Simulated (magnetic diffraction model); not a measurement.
**Solving a magnetic structure from powder neutron data: MnCS₃**

Space group R-3c (no. 167), a = 5.8820 Å, c = 19.2410 Å.

| site | atom | x | y | z |
| --- | --- | --- | --- | --- |
| 6b | Mn | 1/3 | 2/3 | 1/6 |
| 18e | S | 0.9352 | 0.6018 | 0.0833 |
| 6a | C | 2/3 | 1/3 | 0.0833 |

The compound is invented for this exercise: a known structure type with other elements, its cell scaled to their sizes and not relaxed.

Only Mn is taken to order (form factors of Mn2+); orders and moment sizes are assumed, and not adapted to the symmetry. Radiation: neutrons of λ = 1.909 Å, 5° to 55°; isotropic B of 0.52 Å² (Mn), 0.76 Å² (S) and 0.88 Å² (C). Simulated constant-wavelength pattern: nuclear and magnetic terms add, the magnetic one as |2.695 fm × Σ f S⊥ exp(2πi Q·r) exp(−B s²)|², summed over all Q at one angle with the factor 1/(sin²θ cos θ). For collinear order S is the moment m, which repeats by lattice and centring translations R with the sign exp(−2πi k·R). Free-ion form factors, Sears's scattering lengths of 1992, no absorption; a label names one of the reflections at its angle. The strongest nuclear line in the range is 100, and lines under 0.2 are left out.

Above the ordering temperature:

```csv
2θ (°),index,I
24.48,(0 1 2),100.0
31.68,(1 0 4),9.8
34.63,(0 0 6),38.5
41.84,(1 1 3),18.0
45.62,(2 0 2),11.4
52.06,(0 1 8),3.8
52.26,(1 1 6),14.5
```

Below it (cell unchanged):

```csv
2θ (°),I
24.48,159.9
31.68,29.7
34.63,39.4
37.88,23.1
41.84,18.0
45.62,23.3
50.18,7.3
52.06,5.8
52.26,23.8
```

**Question.** Find the propagation vector, then choose among these models:
A. collinear moments along [001], 4.7 μB on Mn; signs + at (1/3, 2/3, 1/6), + at (0, 0, 0)
B. collinear moments along [001], 4.7 μB on Mn; signs + at (1/3, 2/3, 1/6), − at (0, 0, 0)
C. collinear moments along [101], 4.7 μB on Mn; signs + at (1/3, 2/3, 1/6), − at (0, 0, 0)
D. collinear moments along [101], 4.7 μB on Mn; signs + at (1/3, 2/3, 1/6), + at (0, 0, 0)

No line moves, and magnetic intensity falls on nuclear lines such as the one at 24.48°; new lines at (0 2 4) have whole indices that obey the lattice centring, at places with no nuclear intensity to speak of, so the magnetic cell equals the chemical primitive cell: k = 0.

Magnetic intensity, observed (below minus above) and for each model:

| 2θ (°) | index | observed | A | B | C | D |
| --- | --- | --- | --- | --- | --- | --- |
| 22.35 | (1 0 1) | <0.2 | <0.2 | 91.0 | 87.7 | <0.2 |
| 24.48 | (0 1 2) | 59.9 | 61.0 | <0.2 | <0.2 | 59.9 |
| 31.68 | (1 0 4) | 19.9 | 18.9 | <0.2 | <0.2 | 19.9 |
| 36.22 | (0 1 5) | <0.2 | <0.2 | 9.9 | 11.0 | <0.2 |
| 37.88 | (1 1 0) | 23.0 | 24.0 | <0.2 | <0.2 | 23.0 |
| 41.84 | (1 1 3) | <0.2 | <0.2 | 29.1 | 28.4 | <0.2 |
| 44.42 | (0 2 1) | <0.2 | <0.2 | 14.3 | 13.7 | <0.2 |
| 45.62 | (2 0 2) | 12.0 | 12.4 | <0.2 | <0.2 | 12.0 |

Model D matches.

The structure used: k = (0 0 0), collinear moments along [101], 4.7 μB on Mn; signs + at (1/3, 2/3, 1/6), + at (0, 0, 0).

[Logs are printed without paths, hosts, clocks, repeated set-up lines and the standing remarks that a program may print on its own settings, such as how far it seeks lower states.]
